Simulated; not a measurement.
# HfS2 on SnS2: bands of a van der Waals stack, part 2 of 3

Aim: the bands of HfS2 on SnS2, sorted by sheet, and how their edges line up.

DFT, PBE, plane-wave PAW, default files, scalar-relativistic (the session's first sound run).

So far, gap on the k-mesh (eV): step 2 (relaxation) 1.26.

### 3. Unfolding onto the small cell (continued)

From the valence-band maximum. The planar mean, electrostatic potential by z:

```
z (Å)  planar mean, electrostatic potential (eV)
    0                                       6.45
    1                                       6.45
    2                                       6.45
    3                                       6.45
    4                                       6.45
    5                                       6.39
    6                                       5.03
    7                                      -4.33
    8                                      -4.02
    9                                      -3.49
   10                                      -4.71
   11                                       4.36
   12                                       4.46
   13                                      -4.85
   14                                      -8.24
   15                                      -6.92
   16                                      -3.97
   17                                       5.38
   18                                       6.40
   19                                       6.44
   20                                       6.45
   21                                       6.45
   22                                       6.45
```

The intensity has structure finer than the step of the table below, so its rows give means over 2 eV, whole bins alone (the curve runs from -23.0 to 1.40 eV). Peaks (eV: height): S K-beta -1.0: 99.9; S K-beta, E along x -1.0: 89.1; S K-beta, E along y -1.0: 89.1; S K-beta, E along z -0.9: 123; S L2,3 -11.5: 99.8.

Shapes are the site's partial DOS without matrix elements, which overweights lines from ligand s bands. Intensity against emission energy less the core level's binding energy, zero at the valence-band maximum; means over each step; values in % of the unpolarised maximum:

```
emission energy less the core level's binding energy (eV)  S K-beta  S K-beta, E along x  S K-beta, E along y  S K-beta, E along z  S L2,3  Hf L-beta5
                                                      -20     0.274                0.272                0.272                0.278   0.727        4.21
                                                      -18     0.258                0.253                0.253                0.267    1.08        6.01
                                                      -16     0.354                0.336                0.336                0.390    2.51        9.38
                                                      -14     0.725                0.613                0.613                0.949    13.1        16.1
                                                      -12      1.34                 1.16                 1.16                 1.70    71.8        25.0
                                                      -10      1.32                 1.33                 1.33                 1.29    23.4        26.6
                                                       -8      3.64                 4.26                 4.26                 2.40    4.00        29.1
                                                       -6      10.4                 10.7                 10.7                 9.69    6.08        47.1
                                                       -4      42.3                 45.1                 45.1                 36.6    5.43        83.1
                                                       -2      83.6                 82.3                 82.3                 86.1    4.88        93.7
                                                        0      48.0                 42.0                 42.0                 60.0    1.07        57.5
```

Sums over each group's atoms; left-over states aren't shared out by site. Site centres, by row:

```
group  element  shell  occupied states  centre of occupied part (eV)  centre up to the window's top (eV)
upper        S     3s            3.455                        -10.91                              -10.51
upper        S     3p            9.078                        -2.239                              -1.569
upper       Hf     6s           0.5897                        -7.814                              -5.417
upper       Hf     5d            2.645                        -4.079                              0.8137
upper       Hf     4f               14                        -11.84                              -11.84
lower        S     3s             3.58                        -10.81                              -9.937
lower        S     3p            9.075                        -2.369                              -1.657
lower       Sn     5s            1.223                          -7.8                              -4.095
lower       Sn     5p            1.975                        -5.891                              -2.079
lower       Sn     4d            9.998                        -20.98                              -20.98
```

Window up to 5.3 eV. Shell moments, by row:

```
element  shell  occupied states an atom  centre of occupied part (eV)  rms width of occupied part (eV)  centre up to the window's top (eV)  rms width up to the window's top (eV)
      S     3s                    1.759                        -10.86                            2.657                              -10.21                                  4.028
      S     3p                    4.538                        -2.304                            1.853                              -1.614                                  2.533
     Hf     6s                   0.5897                        -7.814                            4.313                              -5.417                                  6.013
     Hf    6p*                   0.3769                         -3.33                            3.123                               1.393                                  4.092
     Hf     5d                    2.645                        -4.079                            3.389                              0.8137                                  4.118
     Hf     4f                       14                        -11.84                           0.3097                              -11.84                                 0.3441
     Sn     5s                    1.223                          -7.8                            2.953                              -4.095                                  5.378
     Sn     5p                    1.975                        -5.891                             4.29                              -2.079                                  6.147
     Sn     4d                    9.998                        -20.98                            1.128                              -20.98                                  1.152
```

Shapes are the site's partial DOS without matrix elements, which overweights lines from ligand s bands. Emission peaks, by row:

```
               line  energy (eV)  height (%)
           S K-beta       -2.223       83.84
           S K-beta      -0.9732         100
S K-beta, E along x       -2.323       84.73
S K-beta, E along x       -1.023       89.22
S K-beta, E along y       -2.323       84.73
S K-beta, E along y       -1.023       89.22
S K-beta, E along z      -0.8732       122.8
             S L2,3       -11.47         100
             S L2,3       -5.573       7.264
             S L2,3       -3.673       6.873
             S L2,3       -2.223       6.257
         Hf L-beta5       -2.623         100
```

The spectra weight each projected shell by its atomic cross section (Dirac–Hartree–Slater) and angular factor, for linear light with the analyser at 10° from the polarisation. Broadening, on top of any smearing of the DOS itself: a Gaussian of 0.2 eV and a Lorentzian of 0.1 eV plus 0.08 times the binding energy (full widths), Fermi edge at 77 K. Each atom is damped by exp[−depth/(λ cos θ)], θ = 75° from the normal, λ from the universal curve. Curves are cut 10 eV under the photon energy, above any shell that the free atom's threshold puts out of reach, or at the lower edge of the window: 10.3 eV at 21.2 eV, 23 eV at 150 eV, 23 eV at 1486.7 eV, 23 eV at 2984.3 eV and 23 eV at 8047.8 eV. A star in tables and legends marks shells that hold the states left over by the projection (0.5 % of the filled ones), a stand-in for orbitals that the files don't project on. Dipole terms alone, which is rough above 3 keV; no background, satellites or final-state effects.

How the area divides among the shells (%):

```
shell  21.2 eV  150 eV  1486.7 eV  2984.3 eV  8047.8 eV
 S 3s      0.0     7.7        5.3       10.8       28.1
 S 3p     70.0    18.9        2.6        2.4        2.0
Hf 6s      0.0     0.1        0.1        0.4        1.9
Hf 5d     29.0     0.3        2.3        4.7        7.7
Hf 4f      0.0    72.9       78.8       62.7       31.1
Sn 5s      0.0     0.0        0.3        1.0        6.0
Sn 5p      0.5     0.0        0.2        0.8        2.6
Sn 4d      0.0     0.0       10.3       17.1       20.3
```

Cross sections used, in Mb an electron:

```
shell  21.2 eV  150 eV  1486.7 eV  2984.3 eV  8047.8 eV
 S 3s        -   0.067     9.8e-4     2.0e-4     1.5e-5
 S 3p      1.1   0.071     2.5e-4     2.7e-5     8.4e-7
Hf 6s    0.019  0.0051     2.0e-4     6.3e-5     1.0e-5
Hf 5d      4.4  0.0071     1.0e-3     2.1e-4     1.2e-5
Hf 4f        -    0.50     0.0073     6.3e-4     1.2e-5
Sn 5s   0.0091   0.020     6.1e-4     1.7e-4     2.4e-5
Sn 5p     0.64  0.0077     3.7e-4     8.9e-5     7.9e-6
Sn 4d        -   0.036     0.0037     4.9e-4     1.7e-5
```

Regions along c: top from 11.5 to 22.6 Å, bottom from 0.3 to 11.5 Å.

States with weight above 0.08 nearest the zero at K of the zone, within the window kept, -5.4 to 3.7 eV (levels that the program groups as degenerate share a row):

```
E (eV)  weight, total  weight, top  weight, bottom
 -3.53           1.00         0.09            0.91
 -3.36           1.00         0.89            0.11
 -3.33           1.00         0.93            0.07
 -1.82           1.00         0.94            0.06
 -1.77           1.00         0.99            0.01
 -1.75           1.00         0.96            0.04
 -0.99           1.00         0.05            0.95
 -0.96           1.00         0.04            0.96
  2.36           1.00         0.04            0.96
  2.77           1.00         0.99            0.01
```

States with weight above 0.08 nearest the zero at Γ of the zone, within the window kept, -5.4 to 3.7 eV (levels that the program groups as degenerate share a row):

```
E (eV)  weight, total  weight, top  weight, bottom
 -2.62           2.00         2.00            0.00
 -1.43           1.00         0.34            0.66
 -0.80           2.00         0.01            1.99
 -0.45           1.00         0.66            0.34
 -0.42           2.00         0.02            1.98
  0.00           2.00         1.98            0.02
  2.09           2.00         2.00            0.00
  2.22           1.00         0.10            0.90
  2.93           1.00         0.92            0.08
  3.56           1.00         0.02            0.98
```

States with weight above 0.08 nearest the zero at M of the zone, within the window kept, -5.4 to 3.7 eV (levels that the program groups as degenerate share a row):

```
E (eV)  weight, total  weight, top  weight, bottom
 -2.56           1.00         0.06            0.94
 -2.37           1.00         0.94            0.06
 -2.36           1.00         0.28            0.72
 -2.20           1.00         0.79            0.21
 -1.37           1.00         0.76            0.24
 -1.07           1.00         0.97            0.03
 -0.68           1.00         0.25            0.75
 -0.58           1.00         0.03            0.97
  1.26           1.00         0.02            0.98
  1.35           1.00         0.98            0.02
```

The largest force component on a free atom is 0.109 eV/Å. The relaxation held a dispersion term that this run leaves out, so the two needn't agree; the term doesn't enter the levels.

### 4. Unfolding onto the lower sheet

Input file input.yaml:

```yaml
crystal:
  lattice:
    - [3.65775553, 0.0, 0.0]
    - [-1.828877765, 3.1677092098, 0.0]
    - [0.0, 0.0, 22.9308705265]
  atoms:
    - { symbol: S, position: [0.6666666667, 0.3333333333, 0.6910497011] }
    - { symbol: Hf, position: [0.0, 0.0, 0.6283899623] }
    - { symbol: S, position: [0.3333333333, 0.6666666667, 0.5658096249] }
    - { symbol: S, position: [0.6666666667, 0.3333333333, 0.4375990759] }
    - { symbol: Sn, position: [0.3333333333, 0.6666666667, 0.3729836189] }
    - { symbol: S, position: [0.0, 0.0, 0.30831357] }
kpoints:
  mp_grid: { grid: [12, 12, 1] }
scf:
  occupations: { method: fermi_dirac, width: 0.02 }
  n_extra_bands: 9
hamiltonian:
  xc: pbe
  pseudopotentials: { kind: paw }
output:
  forces: true
  write_potential: true
  volumetric_format: []
  eigenstates:
    kpoints:
      - [0.33333333, 0.33333333, 0.0]
      - [0.31666667, 0.31666667, 0.0]
      - [0.3, 0.3, 0.0]
      - [0.28333333, 0.28333333, 0.0]
      - [0.26666667, 0.26666667, 0.0]
      - [0.25, 0.25, 0.0]
      # [... 40 more points ...]
      - [0.36666667, 0.26666667, 0.0]
      - [0.35, 0.3, 0.0]
    e_range: [-6.0, 4.0]
    unfold:
      supercell_matrix: [[1, 0, 0], [0, 1, 0], [0, 0, 1]]
      layers: { axis: 3, edges: [0.013048, 0.501705, 0.986315] }
efield:
  axis: 3
  dipole_correction: true
```

Launch:

```bash
$ dft run input.yaml --threads 8 --pin off --max-ram 14336MiB --backend cpu --events-out ev --progress --plain --runs-dir out
```

Elapsed: 8.9 s, on 8 threads of Arm Neoverse V2, shared host; peak memory 0.97 GiB.

A(k,E), total over k along the path and E. Zero: valence-band maximum.

Ten even steps from '0' (0.12 eV⁻¹) to '9' (5.28 eV⁻¹), each cell a mean:
```
332100002212221223321000001233
112322111222223232100000000011
333345555432223542000000000233
222233334566665322200000002432
000000000113432222232100133100
000000000000100001134433420000
000000000000000000001122100000
000000000000000000000000000000
000000000112321110000000000000
000001123458886543211111100000
112234335799998655555544432111
543344468766667645565555444445
345434564564346763233444554433
753335433431112355322222234567
345675434411111335676666655433
113554456334443354566777765311
235333553332223333333334443542
875456653210001134432211134467
865555322221112223431100011468
455431000011111100134210012454
111100000000000000002443444211
000000000000000000000122211000
```
Columns: k along the path (Å⁻¹) from 0 to 2.71; rows upwards: E (eV) from -5.07 to 3.64.

A(k,E), top over k along the path and E. Zero: valence-band maximum.

Values in eV⁻¹, 12 rows by 16 columns, each cell a mean:
```
1.40 1.27 0.84 0.48 0.79 0.97 0.67 0.83 1.25 1.43 0.78 0.34 0.27 0.35 0.78 1.34
1.01 1.12 1.48 1.80 1.84 1.65 1.36 1.49 1.20 0.39 0.18 0.13 0.12 0.19 0.81 1.02
0.16 0.19 0.25 0.35 0.52 1.00 1.64 1.34 1.02 0.98 0.75 0.49 0.42 0.85 0.47 0.16
0.08 0.08 0.10 0.13 0.16 0.21 0.30 0.25 0.21 0.28 0.50 0.75 0.82 0.35 0.10 0.08
0.08 0.09 0.12 0.20 0.31 0.46 1.03 0.67 0.36 0.26 0.18 0.17 0.17 0.13 0.09 0.08
0.15 0.20 0.49 0.90 1.19 2.15 2.06 2.29 1.74 1.23 0.81 0.50 0.44 0.33 0.20 0.15
0.65 1.08 1.04 1.03 1.47 1.08 0.56 0.73 1.24 1.22 1.61 1.78 1.72 1.36 0.88 0.63
2.66 1.97 1.66 1.54 1.09 0.48 0.48 0.45 0.81 0.96 0.89 1.19 1.29 1.81 2.28 2.68
0.74 1.56 1.86 1.60 1.42 1.66 1.91 1.82 1.45 1.77 1.87 1.83 1.98 1.83 1.68 0.77
2.23 1.53 1.56 1.93 1.60 0.92 0.57 0.70 1.30 1.65 1.35 1.05 0.93 1.02 1.29 2.19
1.16 1.21 0.98 0.55 0.63 0.89 0.94 0.93 0.78 0.66 0.98 0.66 0.33 0.44 0.96 1.16
0.17 0.19 0.15 0.11 0.11 0.14 0.16 0.15 0.12 0.11 0.19 0.68 0.96 0.89 0.44 0.18
```
Columns: k along the path (Å⁻¹) from 0 to 2.71; rows upwards: E (eV) from -5.07 to 3.64.

A(k,E), bottom over k along the path and E. Zero: valence-band maximum.

Ten even steps from '0' (0.03 eV⁻¹) to '9' (3.89 eV⁻¹), each cell a mean:
```
000000000002320000000000000000
000000001100100000000000000000
111122233321112331000000000011
222221110012221112200000001222
000000000000100000121000022100
000000000000000000012322220000
000000000000000000000122100000
000000000000000000000000000000
000000000000110000000000000000
000000111233433322211111100000
112233224568985333445555432211
553223466557787533332233345555
223333443475347762111111112222
001113311531113355311111111110
000132114310000223554333211000
001321134100000121124555433100
013212341000000012111111232310
332233310000000001210000013233
644323200000000001220000001346
444331000000000000022100001344
111100000000000000001222233211
000000000000000000000011110000
```
Columns: k along the path (Å⁻¹) from 0 to 2.71; rows upwards: E (eV) from -5.07 to 3.64.

Peaks of A(k,E) at the labelled points: for each region the eleven nearest the zero at most, each over 6 % of that point's highest, and the highest may be left out; weight and spread sum the levels within three half widths or 0.3 eV, so near peaks share levels. Peaks of the spectral function, the first 40 of 52 rows:

```
point  weight on  E (eV)  A (1/eV)  weight near the peak  rms spread of levels (eV)
    K      total   -3.89      4.52                     6                      0.245
    K      total   -3.45     5.171                     6                      0.245
    K      total   -1.77     4.971                     3                      0.031
    K      total   -0.97      3.52                     2                      0.011
    K      total    2.39     2.014                     2                      0.205
    K      total    2.77      2.08                     2                      0.205
    K      total    3.67     3.308                     2                      0.008
    K        top   -3.35     3.498                 3.016                      0.189
    K        top   -1.77      4.57                  2.89                      0.031
    K        top    2.79     1.753                 1.034                      0.078
    K        top    3.67     3.192                 1.955                      0.008
    K     bottom   -3.93     3.229                 2.918                      0.203
    K     bottom   -3.57     2.358                 2.984                      0.211
    K     bottom   -0.97     3.072                 1.911                      0.011
    K     bottom    2.37     1.548                 0.966                       0.03
    Γ      total   -3.95     1.746                     1                          0
    Γ      total   -2.61     3.374                     2                          0
    Γ      total   -1.41     2.255                     1                          0
    Γ      total   -0.75      4.76                     5                      0.181
    Γ      total   -0.43     6.169                     7                      0.303
    Γ      total   -0.03     4.374                     5                      0.212
    Γ      total    2.13     4.592                     3                      0.062
    Γ      total    2.93     2.078                     1                          0
    Γ      total    3.55     1.871                     1                          0
    Γ        top   -3.93     1.565                 0.927                          0
    Γ        top   -2.61     3.258                 1.999                          0
    Γ        top   -1.43     0.756                  0.34                          0
    Γ        top   -0.01      3.39                 2.652                      0.197
    Γ        top    2.09     3.412                 2.097                      0.028
    Γ        top    2.93     1.673                 0.919                          0
    Γ     bottom   -1.41     1.503                  0.66                          0
    Γ     bottom   -0.77     4.138                 4.319                      0.187
    Γ     bottom   -0.45     4.474                 4.341                      0.191
    Γ     bottom    2.23     1.518                 0.903                      0.004
    Γ     bottom    3.55     1.618                 0.979                          0
    M      total   -4.67     2.999                     2                      0.062
    M      total   -2.99      2.36                     2                      0.228
    M      total   -2.37     5.242                     4                      0.129
    M      total   -1.33     2.661                     2                       0.15
    M      total   -1.07     2.851                     4                      0.315
```

From the valence-band maximum. Table of planar mean, electrostatic potential by z:

z (Å), planar mean, electrostatic potential (eV) and a bar from the least value:
```
        0       6.45 ##############################
        1       6.45 ##############################
        2       6.45 ##############################
        3       6.45 ##############################
        4       6.45 ##############################
        5       6.39 ##############################
        6       5.03 ###########################
        7      -4.33 ########
        8      -4.02 #########
        9      -3.49 ##########
       10      -4.71 #######
       11       4.36 ##########################
       12       4.46 ##########################
       13      -4.85 #######
       14      -8.24 
       15      -6.92 ###
       16      -3.97 #########
       17       5.38 ############################
       18       6.40 ##############################
       19       6.44 ##############################
       20       6.45 ##############################
       21       6.45 ##############################
       22       6.45 ##############################
```

(Part 2 of 3 ends here.)

[Logs are printed without paths, hosts, clocks, repeated set-up lines and the standing remarks that a program may print on its own settings, such as how far it seeks lower states.]

[Hosts, paths, dates, database ids (printed as entryN), source tags and the programs' standing remarks are cut or masked in the printed files.]

[Maps of the electrostatic potential energy from the program leave out the sawtooth potential of an applied field or a dipole correction, so their vacuum need not be flat; work functions include it.]
